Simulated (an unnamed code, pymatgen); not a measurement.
## Powder pattern of TlB2

Space group P6/mmm (no. 191), a = 3.1120 Å, c = 5.0683 Å.

| site | atom | x | y | z |
| --- | --- | --- | --- | --- |
| 1a | Tl | 0 | 0 | 0 |
| 2d | B | 2/3 | 1/3 | 1/2 |

The structure is made up (other elements in a known structure type) and was relaxed with DFT (PBE) in that symmetry; it need not be stable.

Q: Which lines appear with neutrons of λ = 1.1545 Å (absorption by B left out) between 0° and 80°, and how strong are they (lines of intensity 1 or more; no thermal factor)?

```csv
2θ (°),d (Å),I,hkl
13.080,5.0683,1.2,001
24.736,2.6950,3.9,100
26.334,2.5341,35.7,002
28.079,2.3795,100.0,101
36.441,1.8462,3.8,102
43.553,1.5560,42.3,110
47.565,1.4314,38.4,103
50.730,1.3475,1.1,200
51.614,1.3260,63.4,112
52.624,1.3023,32.4,201
54.205,1.2671,9.8,004
58.048,1.1898,1.7,202
60.453,1.1467,1.6,104
66.454,1.0535,22.7,203
69.040,1.0186,1.3,210
70.624,0.9987,41.9,211
71.963,0.9825,38.7,114
74.951,0.9488,19.4,105
75.289,0.9451,2.4,212
77.416,0.9231,1.1,204
79.967,0.8983,17.1,300
```

The strongest lines are 101 at 28.08°, 112 at 51.61° and 110 at 43.55°. Calculated with pymatgen: kinematic powder neutron diffraction, constant wavelength, bound coherent scattering lengths of natural elements, Lorentz factor 1/(sin² θ cos θ), nuclear scattering alone.

Intensity goes as |F|² × multiplicity × Lorentz factor, with F = Σ b exp(−B s²) × Σ exp 2πi(hx + ky + lz) over the elements, s = sin θ/λ (b in fm):

| hkl | s (Å⁻¹) | Tl: b·T × phase sum | B: b·T × phase sum | abs F | m | L | I |
| --- | --- | --- | --- | --- | --- | --- | --- |
| 101 | 0.210 | 8.78 × (1.00) | 5.30 × (1.00) | 14.1 | 12 | 17.5 | 100.0 |
| 200 | 0.371 | 8.78 × (1.00) | 5.30 × (-1.00) | 3.5 | 6 | 6.0 | 1.0 |
| 001 | 0.099 | 8.78 × (1.00) | 5.30 × (-2.00) | 1.8 | 2 | 77.6 | 1.2 |

For 101, |F| is 73 % of what all atoms in phase would give; for 001 it is 9 %.

Wall times of the underlying runs (TlB2), all on 4 threads of Arm Neoverse V1, shared host:

| program | run | level | atoms | k-mesh | cutoff | wall time |
| --- | --- | --- | --- | --- | --- | --- |
| pymatgen | neutron powder pattern | – | – | – | – | 1.3 s |
| unnamed code | cell relaxation | PBE | 3 | 8×8×8 | 420 eV | 11 s |

[Logs are printed without paths, hosts, clocks, repeated set-up lines and the standing remarks that a program may print on its own settings, such as how far it seeks lower states.]

[A formula made up here can match a known compound.]
